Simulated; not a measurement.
# LuInN2 (invented, alpha-NaFeO2 type): band edges against volume, part 3 of 4

How does the volume move the gap of LuInN2 (invented, alpha-NaFeO2 type)? The cell was relaxed beforehand at this level; its volume lies 10.8 % over that of the starting entry.

DFT PBE, scalar-relativistic, plane waves, PAW.

So far, gap (eV): step 3 (curvature at the band edges) 1.21; step 6 (V/V0 1.06) 0.832.

### Step 9. Effective masses, V/V0 1.03

Contents of input.yaml:

```yaml
crystal:
  lattice:
    - [1.7091981298, 0.9868061711, 5.4181285774]
    - [-1.7091981298, 0.9868061711, 5.4181285774]
    - [0.0, -1.97361183, 5.4181286706]
  atoms:
    - { symbol: In, position: [1.0, 0.0, 0.0] }
    - { symbol: Lu, position: [0.5, 0.5, 0.5] }
    - { symbol: "N", position: [0.2484581573, 0.2484581573, 0.2484581573] }
    - { symbol: "N", position: [0.7515418427, 0.7515418427, 0.7515418427] }
kpoints:
  mp_grid: { grid: [9, 9, 9] }
hamiltonian:
  xc: pbe
scf:
  occupations: { method: gaussian, width: 0.01 }
  n_extra_bands: 10
output:
  eigenvalues: true
  eigenstates:
    kpoints:
      - [0.0, 0.0, 0.0]
      - [0.002176219, -0.002176219, 0.0]
      - [0.001256441, 0.001256441, -0.002512881]
      - [0.006898576, 0.006898576, 0.006898576]
      - [0.002427257, -0.000650381, -0.001776875]
      - [0.000650381, -0.002427257, 0.001776875]
      - [0.006416849, 0.003339211, 0.00487803]
      - [-0.003339211, -0.006416849, -0.00487803]
      [... 151 more points cut here ...]
checkpoint:
  read: start.run
  write: ck
  compress: false
  write_wavefunctions: false
  write_every: 100000
```

The run is started by

```
$ dft run input.yaml --threads 4 --pin off --max-ram 8192MiB --backend cpu --events-out ev --progress --plain --runs-dir out
```

Numbers of over 12 decimals in the logs are rounded to 6 here.

Log:

```text
[...]
Crystal: 4 atoms, lattice volume = 54.831 Å³
Basis set: ecut = 420 eV, 1057 PW (Γ), FFT grids on a1−a3, a2−a3, a3
Bands: 34, of which v1, the nominal top of the filled ones, is band 24 counted from 1 (23 counted from 0)
Symmetry: 12 space group operations
[...]
k-points: 85 of 729
[...]
--- Band table (eV; the first three rows and the last of 85) ---
  k-point 0: bands = [... 20 lower, 12.2442, 13.6669, 13.6669, 13.8004, 15.0041, 18.2334, 18.7338, 18.7338, ... 6 higher]
  k-point 1: bands = [... 20 lower, 12.2354, 12.8214, 13.5582, 13.8817, 15.9020, 17.9998, 18.8285, 18.9907, ... 6 higher]
  k-point 2: bands = [... 20 lower, 11.7173, 12.0787, 13.4536, 13.5278, 16.6685, 17.6654, 19.3232, 19.6577, ... 6 higher]
  k-point 84: bands = [... 20 lower, 12.1165, 12.4904, 13.1767, 13.6858, 17.0897, 17.5016, 18.4441, 18.9329, ... 6 higher]
[key lines of the parts left out:]
SCF converged after 6 iterations
Free energy (F): -21101.076730 eV
Fermi energy:    14.492675 eV
```

Elapsed: 3.9 s, on 4 threads of Arm Neoverse V2, shared host; peak memory 0.44 GiB.

Principal masses from central differences at 0.008 and 0.03 1/Å; none where several bands meet, where no mass tensor could be fitted or where the gap at the point is too small for a parabola. Band extrema:

```tsv
band	point	k1	k2	k3	valleys in the zone	degeneracy	E - E_VBM (eV)	direct gap there (eV)	m1 (m_e)	m2 (m_e)	m3 (m_e)	DOS mass of one valley (m_e)	conductivity mass (m_e)	non-parabolicity (1/eV)
conduction	Γ	0	0	0	1	1	1.014	1.204	0.11	0.13	0.131	0.123	0.123	0.69
valence	T	-0.5	-0.5	-0.5	1	2	0	2.837	-	-	-	-	-	-
valence	Γ-S_0 0.22	-1.00e-4	0.0757	-0.0758	6	1	-0.0082	2.124	0.322	0.618	3.29	0.868	0.597	-
```

At V/V0 = 1.03 the gap is 1.01 eV, from T to Γ, against 0.83 eV (T to Γ) at 1.06.

### Step 10. Another volume, V/V0 0.97

The next volume of the series.

The cell differs from the one that the last finished run ended in (a 5.766 → 5.648 Å, b 5.766 → 5.648 Å, c 5.766 → 5.648 Å).

Contents of input.yaml:

```yaml
crystal:
  lattice:
    - [1.6760601674, 0.967673956, 5.3062709795]
    - [-1.6760601674, 0.967673956, 5.3062709795]
    - [0.0, -1.9353474104, 5.306271071]
  atoms:
    - { symbol: In, position: [1.0, 0.0, 0.0] }
    - { symbol: Lu, position: [0.5, 0.5, 0.5] }
    - { symbol: "N", position: [0.2486662301, 0.2486662301, 0.2486662301] }
    - { symbol: "N", position: [0.7513337699, 0.7513337699, 0.7513337699] }
kpoints:
  mp_grid: { grid: [9, 9, 9] }
hamiltonian:
  xc: pbe
scf:
  occupations: { method: gaussian, width: 0.02 }
output:
  forces: true
  stress: true
  eigenvalues: true
relax:
  adjacent_minimum: "off"
  f_tol: 0.001
  max_steps: 60
  cell: { stress_tol: 0.02, fix: [volume] }
```

Log:

```text
[...]
Crystal: 4 atoms, lattice volume = 51.637 Å³
Basis set: ecut = 420 eV, 1019 PW (Γ), FFT grids on a1−a3, a2−a3, a3, exchange–correlation on 48×48×80 points (8 copies of the dense FFT grid, shifted against one another)
Bands: 29, of which v1, the nominal top of the filled ones, is band 24 counted from 1 (23 counted from 0)
Symmetry: 12 space group operations
[...]
cell:  # Å, volume = 51.6368 Å³
    - [1.676877, 0.968145, 5.301105]
    - [-1.676877, 0.968145, 5.301105]
    - [0, -1.936290, 5.301105]
  atoms:
    - { symbol: In, position: [1.0, 1.1102230246251565e-16, 5.551115123125783e-17] }
    - { symbol: Lu, position: [0.500000, 0.500000, 0.500000] }
    - { symbol: N, position: [0.248857, 0.248857, 0.248857] }
    - { symbol: N, position: [0.751143, 0.751143, 0.751143] }
[key lines of the parts left out:]
SCF converged after 6 iterations
Free energy (F): -21101.073995 eV
Fermi energy:    15.812586 eV
P = ⅓ Tr σ = 5.3909 GPa (53.909 kbar)
```

Elapsed: 9.6 s, on 4 threads; peak memory 0.47 GiB.

Relaxation path:

```tsv
step	energy less that of the first step (eV)	largest force component (eV/Å)	pressure (GPa)	volume (Å³)
1	0.0000	0.0507	5.43	51.64
2	0.0002	0.0295	5.34	51.64
3	-0.0002	0.0041	5.39	51.64
4	-0.0002	0.0000	5.39	51.64
5*	-0.0003	0.0001	5.39	51.64
```

Relaxation steps marked * repeat the geometry before them on a plane-wave basis chosen anew for their cell, so energy and pressure can jump there. Relaxation step 2 was tried and not accepted.

The run keeps the 12 symmetry operations that it works with, so distortions that break them were not tested.

```tsv
conventional cell, symmetrised	before	after	change
a (Å)	3.352	3.354	+0.0 %
b (Å)	3.352	3.354	+0.0 %
c (Å)	15.919	15.903	-0.1 %
volume (Å³/atom)	12.91	12.91	-0.0 %
```

The relaxed structure:

```xyz
4
Lattice="1.6769 0.9681 5.3011 -1.6769 0.9681 5.3011 0.0000 -1.9363 5.3011" Properties=species:S:1:pos:R:3 pbc="T T T"
In    1.6769    0.9681    5.3011
Lu    0.0000    0.0000    7.9517
N     0.0000    0.0000    3.9577
N     0.0000    0.0000   11.9457
```

The cell shrank by 0.0 % in volume.

### Step 11. Bands over the whole zone, V/V0 0.97

Contents of input.yaml:

```yaml
crystal:
  lattice:
    - [1.6768766868, 0.9681453736, 5.301104686]
    - [-1.6768766868, 0.9681453736, 5.301104686]
    - [0.0, -1.936290246, 5.3011047776]
  atoms:
    - { symbol: In, position: [1.0, 0.0, 0.0] }
    - { symbol: Lu, position: [0.5, 0.5, 0.5] }
    - { symbol: "N", position: [0.2488570088, 0.2488570088, 0.2488570088] }
    - { symbol: "N", position: [0.7511429912, 0.7511429912, 0.7511429912] }
kpoints:
  mp_grid: { grid: [9, 9, 9] }
  band_path:
    path:
      - [[0.0, 0.0, 0.0], [0.5, 0.5, 0.5], [0.81109732, 0.18890268, 0.5]]
      - [[0.5, -0.18890268, 0.18890268], [0.5, 0.0, 0.0], [0.0, 0.0, 0.0], [0.34445134, -0.34445134, 0.0]]
      - [[0.65554866, 0.0, 0.34445134], [0.5, 0.0, 0.5], [0.0, 0.0, 0.0]]
    npoints: 8
hamiltonian:
  xc: pbe
scf:
  occupations: { method: gaussian, width: 0.01 }
  n_extra_bands: 10
output:
  eigenvalues: true
  boltztrap: { nscf_kmesh: [18, 18, 18] }
checkpoint:
  read: start.run
  write: ck
  compress: false
  write_wavefunctions: false
  write_every: 100000
```

Log:

```text
[...]
Crystal: 4 atoms, lattice volume = 51.637 Å³
Basis set: ecut = 420 eV, 1019 PW (Γ), FFT grids on a1−a3, a2−a3, a3
Bands: 34, of which v1, the nominal top of the filled ones, is band 24 counted from 1 (23 counted from 0)
Symmetry: 12 space group operations
[...]
k-points: 85 of 729
[...]
--- Band table (eV; the first three rows and the last of 85) ---
  k-point 0: bands = [... 20 lower, 13.2034, 14.7275, 14.7275, 14.9142, 16.5237, 19.5162, 19.9291, 19.9291, ... 6 higher]
  k-point 1: bands = [... 20 lower, 13.1999, 13.9396, 14.6176, 14.9930, 17.3693, 19.2015, 20.0736, 20.2037, ... 6 higher]
  k-point 2: bands = [... 20 lower, 12.8417, 13.0329, 14.5309, 14.6031, 18.1260, 18.8186, 20.6142, 20.9189, ... 6 higher]
  k-point 84: bands = [... 20 lower, 13.0476, 13.5282, 14.2649, 14.7782, 18.4751, 18.7724, 19.6322, 20.1333, ... 6 higher]
[key lines of the parts left out:]
SCF converged after 6 iterations
Free energy (F): -21101.073993 eV
Fermi energy:    15.812443 eV
```

Elapsed: 8.1 s, on 4 threads; peak memory 0.67 GiB; 31 s of CPU time.

Electronic bands along the path, in eV, zero at the Fermi level of the run; v1 is the highest filled band, c1 the lowest empty one:

```tsv
point	v4	v3	v2	v1	c1	c2	c3	c4
Γ	-2.61	-1.08	-1.08	-0.90	0.71	3.70	4.12	4.12
halfway	-2.77	-2.21	-0.88	-0.88	1.91	2.96	4.05	4.05
T	-2.90	-2.90	-0.70	-0.70	2.23	3.21	3.95	3.95
halfway	-2.89	-2.64	-2.20	-1.14	2.50	3.36	3.59	5.17
H2	-3.68	-3.64	-2.00	-1.46	3.24	3.78	4.39	5.33
jump to H0	-3.68	-3.64	-2.00	-1.46	3.24	3.78	4.39	5.33
halfway	-3.76	-3.18	-2.13	-1.79	3.27	3.32	4.92	5.78
L	-3.76	-3.52	-1.63	-1.05	2.13	3.85	5.34	6.78
halfway	-3.19	-2.86	-1.40	-1.27	2.46	2.87	5.00	5.33
Γ	-2.61	-1.08	-1.08	-0.90	0.71	3.70	4.12	4.12
halfway	-3.71	-2.37	-2.20	-1.44	2.74	3.53	4.00	5.92
S0	-3.75	-3.57	-2.13	-1.49	3.20	3.94	4.57	4.96
jump to S2	-3.75	-3.57	-2.13	-1.49	3.20	3.94	4.57	4.96
halfway	-3.25	-3.22	-1.98	-1.38	2.11	3.45	4.23	5.75
F	-2.38	-2.32	-2.09	-2.06	1.56	2.64	4.10	6.39
halfway	-3.47	-2.93	-1.10	-1.01	2.42	3.02	4.95	5.31
Γ	-2.61	-1.08	-1.08	-0.90	0.71	3.70	4.12	4.12
```

The path shows an indirect gap of 1.41 eV (valence top at T, conduction bottom at Γ). The least direct gap is 1.61 eV.

### Step 12. Effective masses, V/V0 0.97

input.yaml, the sections that differ from step 11:

```yaml
kpoints:
  mp_grid: { grid: [9, 9, 9] }
output:
  eigenvalues: true
  eigenstates:
    kpoints:
      - [0.0, 0.0, 0.0]
      - [0.002135066, -0.002135066, 0.0]
      - [0.001232681, 0.001232681, -0.002465361]
      - [0.006749576, 0.006749576, 0.006749576]
      - [0.002381357, -0.000638082, -0.001743274]
      - [0.000638082, -0.002381357, 0.001743274]
      - [0.00628239, 0.003262952, 0.004772671]
      - [-0.003262952, -0.00628239, -0.004772671]
      [... 204 more points cut here ...]
# crystal, hamiltonian, scf, checkpoint: as in step 11
```

Log:

```text
[...]
Crystal: 4 atoms, lattice volume = 51.637 Å³
Basis set: ecut = 420 eV, 1019 PW (Γ), FFT grids on a1−a3, a2−a3, a3
Bands: 34, of which v1, the nominal top of the filled ones, is band 24 counted from 1 (23 counted from 0)
Symmetry: 12 space group operations
[...]
k-points: 85 of 729
[...]
--- Band table (eV; the first three rows and the last of 85) ---
  k-point 0: bands = [... 20 lower, 13.2034, 14.7275, 14.7275, 14.9142, 16.5237, 19.5162, 19.9291, 19.9291, ... 6 higher]
  k-point 1: bands = [... 20 lower, 13.1999, 13.9396, 14.6176, 14.9930, 17.3693, 19.2015, 20.0736, 20.2037, ... 6 higher]
  k-point 2: bands = [... 20 lower, 12.8417, 13.0329, 14.5309, 14.6031, 18.1260, 18.8186, 20.6142, 20.9189, ... 6 higher]
  k-point 84: bands = [... 20 lower, 13.0476, 13.5282, 14.2649, 14.7782, 18.4751, 18.7724, 19.6322, 20.1333, ... 6 higher]
[key lines of the parts left out:]
SCF converged after 6 iterations
Free energy (F): -21101.073993 eV
Fermi energy:    15.812443 eV
```

The job ended after 4.1 s (4 threads; peak memory 0.45 GiB; 15 s of CPU time).

Principal masses from central differences at 0.008 and 0.03 1/Å; none where several bands meet, where no mass tensor could be fitted or where the gap at the point is too small for a parabola. Band extrema:

```tsv
band	point	k1	k2	k3	valleys in the zone	degeneracy	E - E_VBM (eV)	direct gap there (eV)	m1 (m_e)	m2 (m_e)	m3 (m_e)	DOS mass of one valley (m_e)	conductivity mass (m_e)	non-parabolicity (1/eV)
conduction	Γ	0	0	0	1	1	1.412	1.609	0.137	0.162	0.162	0.153	0.153	-
conduction	F	0	-0.5	-0.5	3	1	2.256	3.619	0.343	0.475	1.23	0.585	0.514	-
valence	T	-0.5	-0.5	-0.5	1	2	0	2.933	-	-	-	-	-	-
valence	(0.44,0.46,0.46)	0.4367	0.4564	0.4564	6	1	-0.0041	2.973	0.201	0.508	5.56	0.828	0.421	-
```

At V/V0 = 0.97 the gap is 1.41 eV, from T to Γ, against 1.01 eV (T to Γ) at 1.03.

### Step 13. Another volume, V/V0 0.94

The next volume of the series.

The cell differs from the one that the last finished run ended in (a 5.644 → 5.589 Å, b 5.644 → 5.589 Å, c 5.644 → 5.589 Å).

Contents of input.yaml:

```yaml
crystal:
  lattice:
    - [1.6585999376, 0.9575932859, 5.2509933036]
    - [-1.6585999376, 0.9575932859, 5.2509933036]
    - [0.0, -1.9151860754, 5.2509933941]
  atoms:
    - { symbol: In, position: [1.0, 0.0, 0.0] }
    - { symbol: Lu, position: [0.5, 0.5, 0.5] }
    - { symbol: "N", position: [0.2486662301, 0.2486662301, 0.2486662301] }
    - { symbol: "N", position: [0.7513337699, 0.7513337699, 0.7513337699] }
kpoints:
  mp_grid: { grid: [9, 9, 9] }
hamiltonian:
  xc: pbe
scf:
  occupations: { method: gaussian, width: 0.02 }
output:
  forces: true
  stress: true
  eigenvalues: true
relax:
  adjacent_minimum: "off"
  f_tol: 0.001
  max_steps: 60
  cell: { stress_tol: 0.02, fix: [volume] }
```

Log:

```text
[...]
Crystal: 4 atoms, lattice volume = 50.040 Å³
Basis set: ecut = 420 eV, 1001 PW (Γ), FFT grids on a1−a3, a2−a3, a3, exchange–correlation on 48×48×80 points (8 copies of the dense FFT grid, shifted against one another)
Bands: 29, of which v1, the nominal top of the filled ones, is band 24 counted from 1 (23 counted from 0)
Symmetry: 12 space group operations
[...]
--- Relaxed structure (5 steps of the walk, 4 accepted, 1 SCFs on fresh bases) ---
[...]
cell:  # Å, volume = 50.0398 Å³
    - [1.660346, 0.958601, 5.239957]
    - [-1.660346, 0.958601, 5.239957]
    - [0, -1.917202, 5.239957]
  atoms:
    - { symbol: In, position: [1.0, -1.6653345369377348e-16, 0.0] }
    - { symbol: Lu, position: [0.500000, 0.500000, 0.500000] }
    - { symbol: N, position: [0.249028, 0.249028, 0.249028] }
    - { symbol: N, position: [0.750972, 0.750972, 0.750972] }
[key lines of the parts left out:]
SCF converged after 6 iterations
Free energy (F): -21100.989390 eV
Fermi energy:    16.538201 eV
P = ⅓ Tr σ = 11.7532 GPa (117.532 kbar)
```

Wall time 11 s (4 threads); peak memory 0.47 GiB; 42 s of CPU time.

Relaxation path:

```tsv
step	energy less that of the first step (eV)	largest force component (eV/Å)	pressure (GPa)	volume (Å³)
1	0.0000	0.1037	11.84	50.04
2	0.0006	0.0552	11.66	50.04
3	-0.0009	0.0063	11.75	50.04
4	-0.0009	0.0011	11.75	50.04
5	-0.0009	0.0000	11.75	50.04
6*	-0.0008	0.0001	11.75	50.04
```

Relaxation steps marked * repeat the geometry before them on a plane-wave basis chosen anew for their cell, so energy and pressure can jump there. Relaxation step 2 was tried and not accepted.

Forces are held to the 12 operations that the run works with; a distortion that breaks them can't arise in this run.

```tsv
conventional cell, symmetrised	before	after	change
a (Å)	3.317	3.321	+0.1 %
b (Å)	3.317	3.321	+0.1 %
c (Å)	15.753	15.720	-0.2 %
volume (Å³/atom)	12.51	12.51	+0.0 %
```

The relaxed structure:

```xyz
4
Lattice="1.6603 0.9586 5.2400 -1.6603 0.9586 5.2400 0.0000 -1.9172 5.2400" Properties=species:S:1:pos:R:3 pbc="T T T"
In    1.6603    0.9586    5.2400
Lu    0.0000    0.0000    7.8599
N     0.0000    0.0000    3.9147
N     0.0000    0.0000   11.8052
```

The relaxation ends with a largest force component of 9.7e-5 eV/Å.

### Step 14. Bands over the whole zone, V/V0 0.94

Contents of input.yaml:

```yaml
crystal:
  lattice:
    - [1.6603457368, 0.9586012232, 5.2399566133]
    - [-1.6603457368, 0.9586012232, 5.2399566133]
    - [0.0, -1.9172019511, 5.2399567039]
  atoms:
    - { symbol: In, position: [1.0, 0.0, 0.0] }
    - { symbol: Lu, position: [0.5, 0.5, 0.5] }
    - { symbol: "N", position: [0.2490283616, 0.2490283616, 0.2490283616] }
    - { symbol: "N", position: [0.7509716384, 0.7509716384, 0.7509716384] }
kpoints:
  mp_grid: { grid: [9, 9, 9] }
  band_path:
    path:
      - [[0.0, 0.0, 0.0], [0.5, 0.5, 0.5], [0.81102181, 0.18897819, 0.5]]
      - [[0.5, -0.18897819, 0.18897819], [0.5, 0.0, 0.0], [0.0, 0.0, 0.0], [0.34448909, -0.34448909, 0.0]]
      - [[0.65551091, 0.0, 0.34448909], [0.5, 0.0, 0.5], [0.0, 0.0, 0.0]]
    npoints: 8
hamiltonian:
  xc: pbe
scf:
  occupations: { method: gaussian, width: 0.01 }
  n_extra_bands: 10
output:
  eigenvalues: true
  boltztrap: { nscf_kmesh: [18, 18, 18] }
checkpoint:
  read: start.run
  write: ck
  compress: false
  write_wavefunctions: false
  write_every: 100000
```

Log:

```text
[...]
Crystal: 4 atoms, lattice volume = 50.040 Å³
Basis set: ecut = 420 eV, 1001 PW (Γ), FFT grids on a1−a3, a2−a3, a3
Bands: 34, of which v1, the nominal top of the filled ones, is band 24 counted from 1 (23 counted from 0)
Symmetry: 12 space group operations
[...]
k-points: 85 of 729
[...]
--- Band table (eV; the first three rows and the last of 85) ---
  k-point 0: bands = [... 20 lower, 13.7250, 15.3110, 15.3110, 15.5270, 17.3581, 20.2139, 20.5773, 20.5773, ... 6 higher]
  k-point 1: bands = [... 20 lower, 13.7278, 14.5523, 15.2003, 15.6043, 18.1782, 19.8518, 20.7519, 20.8613, ... 6 higher]
  k-point 2: bands = [... 20 lower, 13.4689, 13.5608, 15.1230, 15.1956, 18.9144, 19.4543, 21.3144, 21.6022, ... 6 higher]
  k-point 84: bands = [... 20 lower, 13.5557, 14.1080, 14.8655, 15.3794, 19.1778, 19.5081, 20.2782, 20.7828, ... 6 higher]
[key lines of the parts left out:]
SCF converged after 6 iterations
Free energy (F): -21100.989388 eV
Fermi energy:    16.538076 eV
```

The job ended after 8.1 s (4 threads; peak memory 0.66 GiB; 31 s of CPU time).

### Step 15. Effective masses, V/V0 0.94

input.yaml, the sections that differ from step 14:

```yaml
kpoints:
  mp_grid: { grid: [9, 9, 9] }
output:
  eigenvalues: true
  eigenstates:
    kpoints:
      - [0.0, 0.0, 0.0]
      - [0.002114018, -0.002114018, 0.0]
      - [0.001220529, 0.001220529, -0.002441057]
      - [0.00667172, 0.00667172, 0.00667172]
      - [0.002357881, -0.000631792, -0.001726088]
      - [0.000631792, -0.002357881, 0.001726088]
      - [0.006212455, 0.003222782, 0.004717619]
      - [-0.003222782, -0.006212455, -0.004717619]
      [... 204 more points cut here ...]
# crystal, hamiltonian, scf, checkpoint: as in step 14
```

Log:

```text
[...]
Crystal: 4 atoms, lattice volume = 50.040 Å³
Basis set: ecut = 420 eV, 1001 PW (Γ), FFT grids on a1−a3, a2−a3, a3
Bands: 34, of which v1, the nominal top of the filled ones, is band 24 counted from 1 (23 counted from 0)
Symmetry: 12 space group operations
[...]
k-points: 85 of 729
[...]
--- Band table (eV; the first three rows and the last of 85) ---
  k-point 0: bands = [... 20 lower, 13.7250, 15.3110, 15.3110, 15.5270, 17.3581, 20.2139, 20.5773, 20.5773, ... 6 higher]
  k-point 1: bands = [... 20 lower, 13.7278, 14.5523, 15.2003, 15.6043, 18.1782, 19.8518, 20.7519, 20.8613, ... 6 higher]
  k-point 2: bands = [... 20 lower, 13.4689, 13.5608, 15.1230, 15.1956, 18.9144, 19.4543, 21.3144, 21.6022, ... 6 higher]
  k-point 84: bands = [... 20 lower, 13.5557, 14.1080, 14.8655, 15.3794, 19.1778, 19.5081, 20.2782, 20.7828, ... 6 higher]
[key lines of the parts left out:]
SCF converged after 6 iterations
Free energy (F): -21100.989388 eV
Fermi energy:    16.538076 eV
```

It took 4.1 s on 4 threads; peak memory 0.44 GiB.

Principal masses from central differences at 0.008 and 0.03 1/Å; none where several bands meet, where no mass tensor could be fitted or where the gap at the point is too small for a parabola. Band extrema:

```tsv
band	point	k1	k2	k3	valleys in the zone	degeneracy	E - E_VBM (eV)	direct gap there (eV)	m1 (m_e)	m2 (m_e)	m3 (m_e)	DOS mass of one valley (m_e)	conductivity mass (m_e)	non-parabolicity (1/eV)
conduction	Γ	0	0	0	1	1	1.629	1.831	0.152	0.178	0.178	0.169	0.168	-
conduction	F	0	-0.5	-0.5	3	1	2.228	3.638	0.369	0.442	1.29	0.594	0.521	-
valence	T	-0.5	-0.5	-0.5	1	2	0	2.966	-	-	-	-	-	-
valence	(0.44,0.46,0.46)	0.4367	0.4563	0.4563	6	1	-0.0047	3.011	0.2	0.492	5.12	0.795	0.415	-
```

At V/V0 = 0.94 the gap is 1.63 eV, from T to Γ, against 1.41 eV (T to Γ) at 0.97.

(Part 3 of 4 ends here.)

[Launcher and loader lines and one remark on files are left out of these logs.]

[Logs are printed without paths, hosts, clocks, repeated set-up lines and the standing remarks that a program may print on its own settings, such as how far it seeks lower states.]

[Hosts, paths, dates, database ids (printed as entryN), source tags and the programs' standing remarks are cut or masked in the printed files.]
